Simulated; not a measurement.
# Quasiparticle gap of MoSi2N4/MoSi2N4 (MoSi2N4 type multilayer), part 3 of 3

How far does one-shot GW move the PBEsol gap of MoSi2N4/MoSi2N4 (MoSi2N4 type multilayer)?

PBEsol, then G0W0 on it, plane waves, PAW. Known limits of the many-body steps: not at the basis limit; coarse mesh for a sheet; no spin-orbit coupling.

So far. Step 3 (The PBEsol band structure): The gap is indirect, with the least direct gap 0.47 eV higher. Step 4 (One-shot GW): The gap on the mesh goes from 1.68 eV to 2.47 eV, a correction of +0.79 eV. Between the two edge states, bare exchange in place of the xc potential would open the gap by 5.51 eV, and correlation takes back 4.72 eV.

### 5. Spin-orbit coupling

Spin-orbit coupling can split or shift the edges; a non-collinear run measures by how much.

This step: DFT, PBEsol with spin-orbit coupling, plane waves, PAW.

The input, input.yaml:

```yaml
crystal:
  lattice:
    - [2.8791578007, 0.0, 0.0]
    - [-1.4395789003, 2.4934237969, 0.0]
    - [0.0, 0.0, 56.4]
  atoms:
    - { symbol: Mo, position: [0.0, 0.0, 0.41474025] }
    - { symbol: "N", position: [0.3333333333, 0.6666666667, 0.4365931305] }
    - { symbol: "N", position: [0.3333333333, 0.6666666667, 0.3928692636] }
    - { symbol: Si, position: [0.3333333333, 0.6666666667, 0.4673304394] }
    - { symbol: Si, position: [0.3333333333, 0.6666666667, 0.3621036953] }
    - { symbol: "N", position: [0.6666666667, 0.3333333333, 0.4762082946] }
    - { symbol: "N", position: [0.6666666667, 0.3333333333, 0.3530384025] }
    - { symbol: Mo, position: [0.0, 0.0, 0.58525975] }
    - { symbol: "N", position: [0.6666666667, 0.3333333333, 0.6071307364] }
    - { symbol: "N", position: [0.6666666667, 0.3333333333, 0.5634068695] }
    - { symbol: Si, position: [0.6666666667, 0.3333333333, 0.6378963047] }
    - { symbol: Si, position: [0.6666666667, 0.3333333333, 0.5326695606] }
    - { symbol: "N", position: [0.3333333333, 0.6666666667, 0.6469615975] }
    - { symbol: "N", position: [0.3333333333, 0.6666666667, 0.5237917054] }
  periodic: [true, true, false]
kpoints:
  mp_grid: { grid: [9, 9, 1] }
  band_path:
    path: [[0.0, 0.0, 0.0], [0.5, 0.0, 0.0], [0.3333333333, 0.3333333333, 0.0]]
    npoints: 1
hamiltonian:
  xc: pbesol
scf:
  occupations: { method: fixed }
  n_extra_bands: 16
magnetization:
  noncollinear: true
  spin_orbit: true
output:
  eigenvalues: true
  forces: true
  stress: true
  write_density: true
  write_potential: true
  elf: true
  volumetric_format: npy
```

Started as:

```bash
$ dft run input.yaml --threads 4 --pin off --max-ram 17510MiB --backend cpu --events-out ev --progress --plain --runs-dir out
```

Numbers of over 12 decimals in the logs are rounded to 6 here.

The log of the run:

```text
[...]
non-collinear run that drives no moment, with spin-orbit: no starting moment large enough to seed its density (crystal.atoms[].spin), no starting occupations that ask for one, no magnetisation constraint and no magnetic field, so the semilocal B_xc is pinned to zero
Crystal: 14 atoms, lattice volume = 404.893 Å³
Basis set: ecut = 420 eV, 7917 PW (Γ), exchange–correlation on 40×40×768 points (8 copies of the dense FFT grid, shifted against one another)
Bands: 100, of which v1, the nominal top of the filled ones, is band 84 counted from 1 (83 counted from 0)
Symmetry: 12 space group operations + 12 with time reversal
[...]
k-points: 12 of 81
Projection manifold: j_resolved (fully-relativistic pseudo-atomic orbitals)
[...]
SCF iter   1: F=—  HF=-15344.333863 eV  |F-HF|=—  |Δ(HF+E_count)|=         —  Δρ=1.19e-1  dr2=6.72e1  dr2_m=0.00e0 (ungated)  ethr=3.10e-3  |M|=0.00e0 ∫|m|=0.00e0 μB  |m|>n=0.0e0 m-floor=0.0e0 τ_xc=0.0e0  β_m=0.30  ⟨swp⟩=8.0  Hψ=4314  notcnv=0  defer=136
[...]
spin=Noncollinear: Resta preconditioning applied to the charge; magnetization (m_x, m_y, m_z) channels mix plain (no charge-response kernel on spin).
SCF iter   2: F=—  HF=-15327.877912 eV  |F-HF|=—  |Δ(HF+E_count)|=    1.65e1  Δρ=4.06e-2  dr2=6.38e0  dr2_m=0.00e0 (ungated)  ethr=3.10e-3  |M|=0.00e0 ∫|m|=0.00e0 μB  |m|>n=0.0e0 m-floor=0.0e0 τ_xc=0.0e0  β_m=0.35  ⟨swp⟩=6.4  Hψ=2135  notcnv=0  defer=126
[...]
Free energy (F): -15326.069601 eV
[...]
Internal energy: -15326.069601 eV  (E = F + TS)
E sigma→0 (E₀):  -15326.069601 eV
Fermi energy:    -5.322427 eV
[...]
--- Forces (eV/Å), atoms counted from 1 ---
  atom   1  Mo    -0.00000000     0.00000000    -0.03273754
  atom   2  N     -0.00000000     0.00000000     0.00693266
  atom   3  N     -0.00000000     0.00000000    -0.02260881
  atom   4  Si    -0.00000000     0.00000000     0.00185397
  atom   5  Si    -0.00000000     0.00000000    -0.08956070
  atom   6  N      0.00000000    -0.00000000     0.00461231
  atom   7  N      0.00000000     0.00000000    -0.03788071
  atom   8  Mo     0.00000000    -0.00000000     0.03273754
  atom   9  N      0.00000000    -0.00000000     0.02260881
  atom  10  N      0.00000000    -0.00000000    -0.00693266
  atom  11  Si     0.00000000     0.00000000     0.08956070
  atom  12  Si     0.00000000    -0.00000000    -0.00185397
  atom  13  N     -0.00000000     0.00000000     0.03788071
  atom  14  N     -0.00000000     0.00000000    -0.00461231
  max |Σ_I F_I| component: 5.55e-17 eV/Å
--- 2D stress c σ (N/m, compression-positive) ---
        7.350680       0.000000       0.000000
        0.000000       7.350680       0.000000
        0.000000       0.000000       0.000000
  P = ½ c Tr σ = 7.3507 N/m
--- Band table (eV; the first three rows and the last of 12) ---
  k-point 0: bands = [... 80 lower, -5.4448, -5.4448, -5.3224, -5.3224, -2.6064, -2.6064, -2.6053, -2.6053, ... 12 higher]
  k-point 1: bands = [... 80 lower, -5.6955, -5.6955, -5.6432, -5.6432, -2.7684, -2.7684, -2.6970, -2.6970, ... 12 higher]
  k-point 2: bands = [... 80 lower, -6.4367, -6.4367, -6.4156, -6.4156, -2.7178, -2.7178, -2.6799, -2.6799, ... 12 higher]
  k-point 11: bands = [... 80 lower, -5.8517, -5.8517, -5.7230, -5.7230, -3.6474, -3.6474, -3.6447, -3.6447, ... 12 higher]
[key lines of the parts left out:]
SCF converged after 12 iterations
Magnetization: |M| = 0.0000 μB,  M = (+0.0000, +0.0000, +0.0000) μB
```

The job ended after 96 s (4 threads of Arm Neoverse V1, shared host; peak memory 2.8 GiB).

Numbers from this step:

* gap: 1.675 eV
* valence top at: Γ
* conduction bottom at: K
* least direct gap: 2.076 eV
* cell height: 56.40 Å
* thickness between outer atoms: 16.58 Å
* ionisation potential (top face): 5.322 eV
* electron affinity (top face): 3.647 eV

The gap is that of PBEsol.

With spin-orbit coupling the PBEsol gap goes from 1.677 eV to 1.675 eV, a change of −0.002 eV, read at the same corners and edge points and on the mesh. Added to the G0W0 gap, 2.472 eV, it gives 2.469 eV.

### 6. What came out

| Item | Value |
| --- | --- |
| PBEsol gap | 1.68 eV, indirect |
| G0W0 gap on the mesh | 2.47 eV, from k = Γ to k = (0.333, 0.333, 0.000) |
| with the spin-orbit change | 2.47 eV |
| GW settings | 6×6×1 mesh, 277 empty bands, screening to 45 eV |
| known limits | not at the basis limit; coarse mesh for a sheet |

**Reading.** The correction moves the gap on the mesh from 1.68 eV to 2.47 eV (+0.79 eV): the valence edge shifts by +0.49 eV and the conduction edge by +1.28 eV on the run's own scale; in a sheet such absolute shifts are far from their band limit. Z is 0.77 and 0.76 at the edges, as usual for well-defined quasiparticles. The GW step took 2.7 min, about 10 times the 15 s of the PBEsol step. Bands and cutoff are finite, so the gap is not at the basis limit. The miss can reach some tenths of an eV and take either sign; the mesh is an error of its own. The mesh in the plane is coarse for a sheet; gap and any exciton binding can still move on denser ones.

[Paths, hosts, dates, memory and timing lines, banners, echoed tables and standing remarks are left out of the program output.]

[Logs are printed without paths, hosts, clocks, repeated set-up lines and the standing remarks that a program may print on its own settings, such as how far it seeks lower states.]

[Runs of the session that timed out or met a known fault of the program may be left out.]

[Cells called generated may have been cut or substituted from an entry of the Crystallography Open Database or the Materials Project.]

[Hosts, paths, dates, database ids (printed as entryN), source tags and the programs' standing remarks are cut or masked in the printed files.]
